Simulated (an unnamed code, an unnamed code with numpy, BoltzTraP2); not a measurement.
# Strain and the band edges of KCuI2 (invented, CuAu-ordered zincblende type)

What does a small strain do to the gap and valleys of KCuI2 (invented, CuAu-ordered zincblende type)? The cell was relaxed beforehand at this level; its volume lies 6.0 % under that of the starting entry.

Calculated with the unnamed code; DFT PBE, scalar-relativistic, plane waves, PAW.

Most raw output is cut from this account.

### Step 1. The starting structure

The structure is tetragonal, space group P-4m2 (No. 115). The conventional cell has a = 4.648 Å, b = 4.648 Å, c = 7.640 Å, α = 90.00°, β = 90.00°, γ = 90.00°. K has 4 I at 3.39 Å nearest. Nearest to Cu lie 4 I at 2.69 Å. Nearest to I lie 2 Cu at 2.69 Å and 2 K at 3.39 Å. Farther neighbours and most contacts between anions are not listed.

### Step 2. Tighter thresholds

The runs that follow take small differences, which need a base closer to rest than an ordinary relaxation gives.

Input file input.yaml:

```yaml
crystal:
  lattice:
    - [4.6478592486, 0.0, 0.0]
    - [0.0, 4.6478592486, 0.0]
    - [0.0, 0.0, 7.6402745577]
  atoms:
    - { symbol: K, position: [0.0, 0.0, 0.0] }
    - { symbol: Cu, position: [0.5, 0.5, 0.5] }
    - { symbol: I, position: [0.0, 0.5, 0.3227754594] }
    - { symbol: I, position: [0.5, 0.0, 0.6772245406] }
kpoints:
  mp_grid: { grid: [6, 6, 4] }
hamiltonian:
  xc: pbe
scf:
  occupations: { method: fixed }
output:
  forces: true
  stress: true
  eigenvalues: true
relax:
  adjacent_minimum: "off"
  f_tol: 0.001
  max_steps: 60
  cell: { stress_tol: 0.01 }
```

Command:

```console
> dft run input.yaml --threads 2 --pin off --max-ram 5120MiB --backend cpu --events-out ev --progress --plain --runs-dir out
```

It took 5.8 s on 2 threads of AMD EPYC 9R45, shared host; peak memory 0.56 GiB.

Little changed from the start: no atom moved by 0.005 Å and no cell edge by 0.1 %.

Numbers from this step:

| Quantity | Value |
| --- | --- |
| free energy | -23191.6052 eV |
| pressure | 0.003264 GPa |
| energy per atom | -5797.9013 eV |
| volume per atom | 41.26 Å³ |
| VBM k | 0, 0, -0.5 |
| CBM k | 0, 0, 0 |
| gap on the ground-state mesh | 1.509 eV |
| direct gap on the ground-state mesh | 1.530 eV |

### Step 3. Effective masses

Central differences along 13 directions give the curvature at each extremum. Two step lengths are used, which the caption names.

input.yaml, the sections that differ from step 2:

```yaml
scf:
  occupations: { method: gaussian, width: 0.01 }
  n_extra_bands: 10
output:
  eigenvalues: true
  eigenstates:
    kpoints:
      - [0.0, 0.0, 0.0]
      - [0.005917838, 0.0, 0.0]
      - [0.0, 0.005917838, 0.0]
      - [0.0, 0.0, 0.0097279]
      - [0.004184544, 0.004184544, 0.0]
      - [0.004184544, -0.004184544, 0.0]
      - [0.004184544, 0.0, 0.006878664]
      - [0.004184544, 0.0, -0.006878664]
      [... 204 more points cut here ...]
checkpoint:
  read: start.run
  write: ck
  compress: false
  write_wavefunctions: false
  write_every: 100000
# crystal, kpoints, hamiltonian: as in step 2
# relax: removed
```

Run time: 16 s. Hardware: 2 threads; peak memory 0.95 GiB.

This step gave:

| Quantity | Value |
| --- | --- |
| gap | 1.505 eV |
| least direct gap at the extrema | 1.530 eV |

Principal masses from central differences at 0.008 and 0.03 1/Å; none where several bands meet, where no mass tensor could be fitted or where the gap at the point is too small for a parabola. Band extrema:

```
      band     point      k1      k2    k3  valleys in the zone  degeneracy  E - E_VBM (eV)  direct gap there (eV)  m1 (m_e)  m2 (m_e)  m3 (m_e)  DOS mass of one valley (m_e)  conductivity mass (m_e)  non-parabolicity (1/eV)
conduction         Γ       0       0     0                    1           1           1.505                   1.53     0.272     0.272     0.318                         0.286                    0.285                        -
conduction         R       0    -0.5  -0.5                    2           1            2.47                  2.658      0.23     0.712      2.82                         0.773                    0.492                        -
   valence         Z       0       0  -0.5                    1           2         -0.0037                   2.55         -         -         -                             -                        -                        -
   valence  Γ-M 0.13  0.0625  0.0625     0                    4           1               0                  1.692      1.33      1.61      3.54                          1.97                     1.81                        -
```

The refined gap is 1.505 eV, 4 meV under the value on the ground-state mesh, which misses an extremum. Spin–orbit coupling is left out, and with these heavy atoms it can move the edges and change the masses.

### Step 4. Strained cell: uniform, +0.5 %

Uniform scaling of the cell gives the volume potentials and the stiffness against it.

The cell differs from the one that the last finished run ended in (a 4.648 → 4.671 Å, b 4.648 → 4.671 Å, c 7.640 → 7.678 Å).

Input file input.yaml:

```yaml
crystal:
  lattice:
    - [4.6710985448, 0.0, 0.0]
    - [0.0, 4.6710985448, 0.0]
    - [0.0, 0.0, 7.6784759305]
  atoms:
    - { symbol: K, position: [0.0, 0.0, 0.0] }
    - { symbol: Cu, position: [0.5, 0.5, 0.5] }
    - { symbol: I, position: [0.0, 0.5, 0.3227754594] }
    - { symbol: I, position: [0.5, 0.0, 0.6772245406] }
kpoints:
  mp_grid: { grid: [6, 6, 4] }
hamiltonian:
  xc: pbe
scf:
  occupations: { method: gaussian, width: 0.01 }
  n_extra_bands: 7
output:
  forces: true
  stress: true
  eigenvalues: true
  eigenstates:
    kpoints:
      - [0.0, 0.0, 0.0]
      - [-0.062533171, -0.062533171, 0.0]
      - [-0.062533171, 0.062533171, 0.0]
  write_potential: true
  volumetric_format: npy
relax:
  adjacent_minimum: "off"
  f_tol: 0.002
  max_steps: 30
```

Run time: 5.9 s. Hardware: 2 threads; peak memory 0.56 GiB.

Hardly anything moved in the relaxation; the energy changed by under 0.2 meV an atom.

From the run's Fermi level; bands 1 to 31 are filled. Levels at the listed points:

```
     k1       k2  k3  band 29 (eV)  band 30 (eV)  band 31 (eV)  band 32 (eV)  band 33 (eV)  band 34 (eV)
      0        0   0       -0.7853       -0.7623       -0.7623         0.743         2.424         3.185
-0.0625  -0.0625   0       -0.8702       -0.8305       -0.7366        0.9277         2.537         3.257
-0.0625   0.0625   0       -0.8702       -0.8305       -0.7366        0.9277         2.537         3.257
```

The pressure is -0.25 GPa.

### Step 5. Strained cell: uniform, -0.5 %

The opposite sign, so that central differences cancel the even orders.

The cell differs from the one that the last finished run ended in (a 4.671 → 4.625 Å, b 4.671 → 4.625 Å, c 7.678 → 7.602 Å).

input.yaml, as its differences from that of step 4:

```diff
@@ -2,5 +2,5 @@
   lattice:
-    - [4.6710985448, 0.0, 0.0]
-    - [0.0, 4.6710985448, 0.0]
-    - [0.0, 0.0, 7.6784759305]
+    - [4.6246199524, 0.0, 0.0]
+    - [0.0, 4.6246199524, 0.0]
+    - [0.0, 0.0, 7.6020731849]
   atoms:
```

It took 6.2 s on 2 threads; peak memory 0.53 GiB.

Relaxation path:

```
step  energy less that of the first step (eV)  largest force component (eV/Å)
   1                                   0.0000                          0.0246
   2                                  -0.0001                          0.0007
```

The run keeps the 8 symmetry operations that it works with, so distortions that break them were not tested.

The relaxed structure:

```xyz
4
Lattice="4.6246 0.0000 0.0000 0.0000 4.6246 0.0000 0.0000 0.0000 7.6021" Properties=species:S:1:pos:R:3 pbc="T T T"
K     0.0000    0.0000    0.0000
Cu    2.3123    2.3123    3.8010
I     0.0000    2.3123    2.4482
I     2.3123    0.0000    5.1539
```

From the run's Fermi level; bands 1 to 31 are filled. Levels at the listed points:

```
     k1       k2  k3  band 29 (eV)  band 30 (eV)  band 31 (eV)  band 32 (eV)  band 33 (eV)  band 34 (eV)
      0        0   0       -0.8116       -0.7889       -0.7889        0.7658         2.367         3.223
-0.0625  -0.0625   0       -0.8991       -0.8602       -0.7654        0.9557         2.487         3.306
-0.0625   0.0625   0       -0.8991       -0.8602       -0.7654        0.9557         2.487         3.306
```

The pressure is 0.27 GPa.

First to last step the energy falls by 0.000 eV; the largest move, 0.006 Å, is that of I3 and 1 other atom alike.

### Step 6. Strained cell: along x, +0.5 %

A stretch along x gives the potentials and stresses for that axis.

The cell differs from the one that the last finished run ended in (a 4.625 → 4.671 Å, b 4.625 → 4.648 Å, c 7.602 → 7.640 Å).

input.yaml, as its differences from that of step 5:

```diff
@@ -2,5 +2,5 @@
   lattice:
-    - [4.6246199524, 0.0, 0.0]
-    - [0.0, 4.6246199524, 0.0]
-    - [0.0, 0.0, 7.6020731849]
+    - [4.6710985448, 0.0, 0.0]
+    - [0.0, 4.6478592486, 0.0]
+    - [0.0, 0.0, 7.6402745577]
   atoms:
```

Elapsed: 16 s, on 2 threads; peak memory 0.61 GiB.

No atom moved by 0.005 Å in the relaxation.

From the run's Fermi level; bands 1 to 31 are filled. Levels at the listed points:

```
     k1       k2  k3  band 29 (eV)  band 30 (eV)  band 31 (eV)  band 32 (eV)  band 33 (eV)  band 34 (eV)
      0        0   0       -0.7957       -0.7801       -0.7701        0.7497         2.402         3.192
-0.0625  -0.0625   0        -0.884       -0.8438       -0.7476         0.936         2.517         3.267
-0.0625   0.0625   0        -0.884       -0.8438       -0.7476         0.936         2.517         3.267
```

### Step 7. Strained cell: along x, -0.5 %

The cell differs from the one that the last finished run ended in (a 4.671 → 4.625 Å).

input.yaml, as its differences from that of step 6:

```diff
@@ -2,3 +2,3 @@
   lattice:
-    - [4.6710985448, 0.0, 0.0]
+    - [4.6246199524, 0.0, 0.0]
     - [0.0, 4.6478592486, 0.0]
```

Run time: 16 s. Hardware: 2 threads; peak memory 0.62 GiB.

No atom moved by 0.005 Å in the relaxation.

From the run's Fermi level; bands 1 to 31 are filled. Levels at the listed points:

```
     k1       k2  k3  band 29 (eV)  band 30 (eV)  band 31 (eV)  band 32 (eV)  band 33 (eV)  band 34 (eV)
      0        0   0       -0.8059       -0.7857       -0.7755        0.7538         2.384         3.213
-0.0625  -0.0625   0       -0.8909       -0.8505       -0.7588        0.9422         2.503         3.292
-0.0625   0.0625   0       -0.8909       -0.8505       -0.7588        0.9422         2.503         3.292
```

### Step 8. Strained cell: along z, +0.5 %

A stretch along z gives the potentials and stresses for that axis.

The cell differs from the one that the last finished run ended in (a 4.625 → 4.648 Å, c 7.640 → 7.678 Å).

input.yaml, as its differences from that of step 7:

```diff
@@ -2,5 +2,5 @@
   lattice:
-    - [4.6246199524, 0.0, 0.0]
+    - [4.6478592486, 0.0, 0.0]
     - [0.0, 4.6478592486, 0.0]
-    - [0.0, 0.0, 7.6402745577]
+    - [0.0, 0.0, 7.6784759305]
   atoms:
```

Wall time 5.7 s (2 threads); peak memory 0.55 GiB; 11 s of CPU time.

From the run's Fermi level; bands 1 to 31 are filled. Levels at the listed points:

```
     k1       k2  k3  band 29 (eV)  band 30 (eV)  band 31 (eV)  band 32 (eV)  band 33 (eV)  band 34 (eV)
      0        0   0       -0.7952       -0.7676       -0.7676         0.747         2.407         3.207
-0.0625  -0.0625   0       -0.8768        -0.837       -0.7474        0.9338         2.523         3.281
-0.0625   0.0625   0       -0.8768        -0.837       -0.7474        0.9338         2.523         3.281
```

### Step 9. Strained cell: along z, -0.5 %

The same strain reversed: the difference of the two runs gives the linear term.

The cell differs from the one that the last finished run ended in (c 7.678 → 7.602 Å).

input.yaml, as its differences from that of step 8:

```diff
@@ -4,3 +4,3 @@
     - [0.0, 4.6478592486, 0.0]
-    - [0.0, 0.0, 7.6784759305]
+    - [0.0, 0.0, 7.6020731849]
   atoms:
```

Wall time 5.9 s (2 threads); peak memory 0.55 GiB.

From the run's Fermi level; bands 1 to 31 are filled. Levels at the listed points:

```
     k1       k2  k3  band 29 (eV)  band 30 (eV)  band 31 (eV)  band 32 (eV)  band 33 (eV)  band 34 (eV)
      0        0   0       -0.8013       -0.7832       -0.7832        0.7615         2.384         3.202
-0.0625  -0.0625   0       -0.8921       -0.8533       -0.7539        0.9494         2.501         3.282
-0.0625   0.0625   0       -0.8921       -0.8533       -0.7539        0.9494         2.501         3.282
```

### Step 10. Deformation potentials

Levels of different cells share no zero. Differences between bands need none; single edges are taken against the potential at the nuclei and a deep semicore band.

This step: DFT PBE, scalar-relativistic, plane waves, PAW (unnamed code with numpy post-processing).

Numbers from this step:

- modulus for uniform scaling (Voigt): 17.2 GPa
- conduction volume potential: -3.416 eV, from the deepest semicore band
- valence volume potential: -1.695 eV, from the deepest semicore band
- longitudinal constants: 25.3, 25.3, 29.6 GPa, along x, y and z of the run's Cartesian frame, ions relaxed
- effective acoustic potentials: 3.68, 1.85 eV, electrons and holes, as the scattering model takes them: the volume part, with a shear part where a uniaxial potential or b and d were obtained; below cubic symmetry the r.m.s. over the strain directions that were run, each counted once
- bulk modulus: 15.8 GPa
- volume deformation potential of the gap: -1.722 eV, dE_gap/dlnV
- pressure coefficient of the gap: 98.3 meV/GPa

Central differences at +-0.005; hydro per unit volume strain; mean over a degenerate set; potential at the nuclei: smooth potential under a Gaussian of 0.2 Å, mean over atoms; neither reference gives absolute potentials. Deformation, by row:

```
strain        band     point  kx (Å⁻¹)  ky (Å⁻¹)  kz (Å⁻¹)  dE/d(strain), from the electrostatic potential at the nuclei (eV)  the same from the deepest semicore band (eV)  lowest branch less the mean (eV)  highest branch less the mean (eV)
 hydro  conduction         Γ         0         0         0                                                             -2.054                                        -3.416                                 -                                  -
 hydro     valence  Γ-M 0.13    -0.085    -0.085         0                                                             -0.332                                        -1.695                                 -                                  -
    xx  conduction         Γ         0         0         0                                                             -2.182                                        -2.997                                 -                                  -
    xx     valence  Γ-M 0.13    -0.085    -0.085         0                                                             -0.647                                        -1.462                                 -                                  -
    zz  conduction         Γ         0         0         0                                                             -1.788                                        -4.257                                 -                                  -
    zz     valence  Γ-M 0.13    -0.085    -0.085         0                                                              0.301                                        -2.168                                 -                                  -
```

One per cent more volume, by uniform scaling, moves the gap of 1.50 eV by -17 meV.

### Step 11. Outcome

- modulus for uniform scaling (Voigt): 17.2 GPa
- conduction volume potential: -3.416 eV, from the deepest semicore band
- valence volume potential: -1.695 eV, from the deepest semicore band
- longitudinal constants: 25.3, 25.3, 29.6 GPa, along x, y and z of the run's Cartesian frame, ions relaxed
- effective acoustic potentials: 3.68, 1.85 eV, electrons and holes, as the scattering model takes them: the volume part, with a shear part where a uniaxial potential or b and d were obtained; below cubic symmetry the r.m.s. over the strain directions that were run, each counted once
- bulk modulus: 15.8 GPa
- volume deformation potential of the gap: -1.722 eV, dE_gap/dlnV
- pressure coefficient of the gap: 98.3 meV/GPa

**Reading.** The gap changes by -1.72 eV per unit of uniform volume strain, and by 98 meV per GPa of hydrostatic pressure. Uniform shrinking of the cell opens the gap. Pressure strains the axes unevenly, so the pressure coefficient follows from the strain along each axis and is not the volume potential over the bulk modulus. Differences between bands need no reference. Shifts of a single edge depend on the reference, and neither one used here is absolute. Spin–orbit coupling is left out, which can shift and split bands of the heavier elements. The structure was built on a prototype and is not known to exist; its stability against other structures was not tested. Below cubic symmetry pressure strains the axes unequally, so the pressure coefficient is built from the potentials along the axes and differs from −a/B.

[Launcher and loader lines and one remark on files are left out of these logs.]

[Logs are printed without paths, hosts, clocks, repeated set-up lines and the standing remarks that a program may print on its own settings, such as how far it seeks lower states.]

[Hosts, paths, dates, database ids (printed as entryN), source tags and the programs' standing remarks are cut or masked in the printed files.]
